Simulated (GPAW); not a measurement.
# Ballistic transport through a Ti chain with a Ge atom on top of one atom, cheap and dear, part 2 of 2

Wanted: the zero-bias transmission of a Ti chain with a Ge atom on top of one atom on a ladder of levels, with run times.

GPAW 26.7.0; GPAW LCAO, PAW setups; Landauer transmission from Green's functions with principal layers (ASE), zero bias.

So far, transmission at the Fermi level (one spin): step 2 (GPAW, dzp, PBE, GPAW) 2.26; step 3 (basis szp(dzp), PBE, GPAW) 2.26; step 4 (basis sz(dzp), PBE, GPAW) 2.32; step 5 (revPBE) 2.28.

## Step 8: Potential alignment off, functional LDA, density threshold 1e-06

Without the shift, lead and junction are matched by their Fermi levels alone. The functional moves levels against the Fermi level. The Hamiltonian is taken from the last density. The density threshold is one of the tests that end the cycle; the energy must settle too, so a loose value may not be the test that decides.

This step: GPAW LCAO, PAW setups; Landauer transmission from Green's functions with principal layers (ASE), zero bias (GPAW 26.7.0).

run.py

```python
import json
import numpy as np
from ase import Atoms
from ase.transport.calculators import TransportCalculator
from gpaw import GPAW, FermiDirac
from gpaw.lcao.tools import get_lcao_hamiltonian
from scipy.linalg import eigh

# The junction with lead layers at both ends, along the third cell vector
device = Atoms(
    ['Ti', 'Ti', 'Ti', 'Ti', 'Ti', 'Ti', 'Ti', 'Ti', 'Ge', 'Ti', 'Ti', 'Ti', 'Ti', 'Ti', 'Ti', 'Ti'],
    positions=[
        [4.50000, 4.50000, 1.15000],
        [4.50000, 4.50000, 3.45000],
        [4.50000, 4.50000, 5.75000],
        [4.50000, 4.50000, 8.05000],
        [4.50000, 4.50000, 10.35000],
        [4.50000, 4.50000, 12.65000],
        [4.50000, 4.50000, 14.95000],
        [4.50000, 4.50000, 17.25000],
        [6.68270, 4.50000, 17.25000],
        [4.50000, 4.50000, 19.55000],
        [4.50000, 4.50000, 21.85000],
        [4.50000, 4.50000, 24.15000],
        [4.50000, 4.50000, 26.45000],
        [4.50000, 4.50000, 28.75000],
        [4.50000, 4.50000, 31.05000],
        [4.50000, 4.50000, 33.35000]],
    cell=[[9.0, 0.0, 0.0], [0.0, 9.0, 0.0], [0.0, 0.0, 34.5]],
    pbc=True)

# One principal layer of the lead: the first 5 atoms of the device
lead = Atoms(
    ['Ti', 'Ti', 'Ti', 'Ti', 'Ti'],
    positions=[
        [4.50000, 4.50000, 1.15000],
        [4.50000, 4.50000, 3.45000],
        [4.50000, 4.50000, 5.75000],
        [4.50000, 4.50000, 8.05000],
        [4.50000, 4.50000, 10.35000]],
    cell=[[9.0, 0.0, 0.0], [0.0, 9.0, 0.0], [0.0, 0.0, 11.5]],
    pbc=True)

settings = dict(mode='lcao', basis='dzp', xc='LDA', h=0.2,
                occupations=FermiDirac(0.1), maxiter=250,
                mixer=dict(beta=0.1, nmaxold=8, weight=100.0),
                convergence=dict(density=1e-06))
energies = np.arange(-2, 2 + 1e-9, 0.05)
eta = 0.0001
n1, n2 = 1, 1
# k and -k transmit alike, so half of the mesh across the current serves
mesh = [(i, j) for i in range(n1) for j in range(n2) if (i, j) <= (-i % n1, -j % n2)]
weights = np.array([1 if (i, j) == (-i % n1, -j % n2) else 2 for i, j in mesh]) / (n1 * n2)

# [... helper functions left out ...]
fermi_lead = ground_state(lead, (1, 1, 10), 'lead.txt')
fermi_device = ground_state(device, (1, 1, 3), 'device.txt')
# [... loop over the mesh left out, but for ...]
        # Lead and device are aligned by their Fermi levels alone
        shift = 0.0
# [...]
kT = 8.617333e-5 * 300
bias = [0.1, 0.2, 0.5, 1.0, 1.5, 2.0]
# [... integrals and printing left out ...]
```

Started as:

```console
$ OMP_NUM_THREADS=1 OPENBLAS_NUM_THREADS=1 python run.py
```

The job ended after 4.9 min (1 thread of Arm Neoverse V1, shared host; peak memory 1.4 GiB).

Numbers from this step:

```
conductance                                    : 2.495 G₀
largest coupling past the next principal layer : 2.50e-7 eV
largest misfit of the first principal layer    : 0.04388 eV
shift that aligns the lead                     : 0 eV
transmission at the Fermi level (one spin)     : 2.235
```

One spin. Transmission, zone mean against energy, zero at the Fermi level:

```
energy (eV)  transmission, zone mean
      -2.00                    0.440
      -1.85                    0.351
      -1.70                   0.0172
      -1.60                    0.574
      -1.45                    0.998
      -1.30                     1.13
      -1.15                     1.82
      -1.05                     2.05
      -0.90                     2.34
      -0.75                     2.63
      -0.65                     2.73
      -0.60                     2.68
      -0.50                     2.29
      -0.35                     3.18
      -0.20                     2.96
      -0.05                     2.39
       0.00                     2.23
       0.05                     2.90
       0.20                     3.29
       0.30                     3.32
       0.35                     3.31
       0.50                     3.25
       0.60                     3.17
       0.75                     3.02
       0.90                     1.96
       1.05                     2.43
       1.15                     2.62
       1.25                     2.72
       1.30                     2.70
       1.45                     2.31
       1.60                     1.01
       1.70                     1.65
       1.85                     1.79
       2.00                     1.82
```

Not self-consistent under bias; the bias window is split evenly. Table of current through one cell, from the zero-bias transmission by bias:

```
bias (V)  current through one cell, from the zero-bias transmission (μA)
   0.100                                                            19.7
   0.200                                                            40.9
   0.500                                                             112
   1.000                                                             233
   1.500                                                             345
   2.000                                                             441
```

Table of transmission of the three most open eigenchannels by energy, zero at the Fermi level:

```
energy (eV)  channel 1  channel 2  channel 3
      -2.00      0.440     1.9e-5    1.5e-12
      -1.90      0.399     1.9e-5    1.5e-12
      -1.80      0.273     1.9e-5    1.4e-12
      -1.70     0.0171     2.0e-5    1.3e-12
      -1.55      0.890     1.9e-5    1.2e-12
      -1.45      0.998     2.0e-5    1.1e-12
      -1.35      0.978     2.0e-5    6.4e-10
      -1.25      0.969      0.397      0.131
      -1.15      0.985      0.625      0.213
      -1.05      0.994      0.723      0.300
      -0.90      0.994      0.795      0.491
      -0.80      0.994      0.809      0.617
      -0.70      0.994      0.781      0.748
      -0.60      0.996      0.864      0.601
      -0.50      0.998      0.939      0.244
      -0.40      0.983      0.970      0.940
      -0.25      0.998      0.983      0.822
      -0.15      0.996      0.986      0.550
      -0.05      0.991      0.988      0.256
       0.00      0.989      0.987      0.253
       0.05      0.990      0.978      0.504
       0.15      0.990      0.974      0.679
       0.25      0.991      0.969      0.759
       0.40      0.991      0.965      0.843
       0.50      0.991      0.969      0.876
       0.60      0.990      0.975      0.885
       0.70      0.989      0.979      0.885
       0.80      0.989      0.979      0.884
       0.90      0.993      0.896     0.0665
       1.05      0.986      0.898      0.537
       1.15      0.983      0.892      0.641
       1.25      0.982      0.895      0.617
       1.35      0.982      0.915      0.501
       1.45      0.986      0.947      0.252
       1.55      0.971      0.955     2.0e-5
       1.70      0.976      0.673     2.0e-5
       1.80      0.979      0.787     1.9e-5
       1.90      0.981      0.823     1.9e-5
       2.00      0.984      0.840     1.9e-5
```

The conductance, 2.49 G₀, lies 3.0 % above that of the dzp run.

## Step 9: Results

```
conductance                                        : 2.42 G₀
transmission at the Fermi level, mean of the spins : 2.26
```

In words: In the dzp basis the junction conducts 2.42 G₀ at 300 K, with T = 2.26 a spin at the Fermi level; the sz basis reaches that conductance within 10 %. At the Fermi level the three most open eigenchannels pass 0.99, 0.99 and 0.24. Measured against the first run (dzp), the nearest curve is that of dzp-revPBE (r.m.s. 0.11) and the farthest that of sz (0.33). Over the compared runs wall time goes from 99 s (sz) to 255 s (dzp), on a shared host. The geometry was built from estimated bond lengths and not relaxed, so the numbers describe this model structure. The run had no spin polarisation, so a magnetic state, which chains and small molecules with open shells often have, wasn't tested. An evenly spaced straight chain is an idealisation: free chains tend to dimerise, zigzag or, where a band edge lies near the Fermi level, turn magnetic. The currents use the zero-bias T(E) throughout, which holds only while the bias is small against the distance to the nearest feature. Within about eight thermal energies of the Fermi level ln T(E) bends sharply from one computed energy to the next, or the lead's channel count changes, so the thermal averages, above all the thermopower, rest on an interpolation that may be rough.

[Logs are printed without paths, hosts, clocks, repeated set-up lines and the standing remarks that a program may print on its own settings, such as how far it seeks lower states.]

[Hosts, paths, dates, database ids (printed as entryN), source tags and the programs' standing remarks are cut or masked in the printed files.]
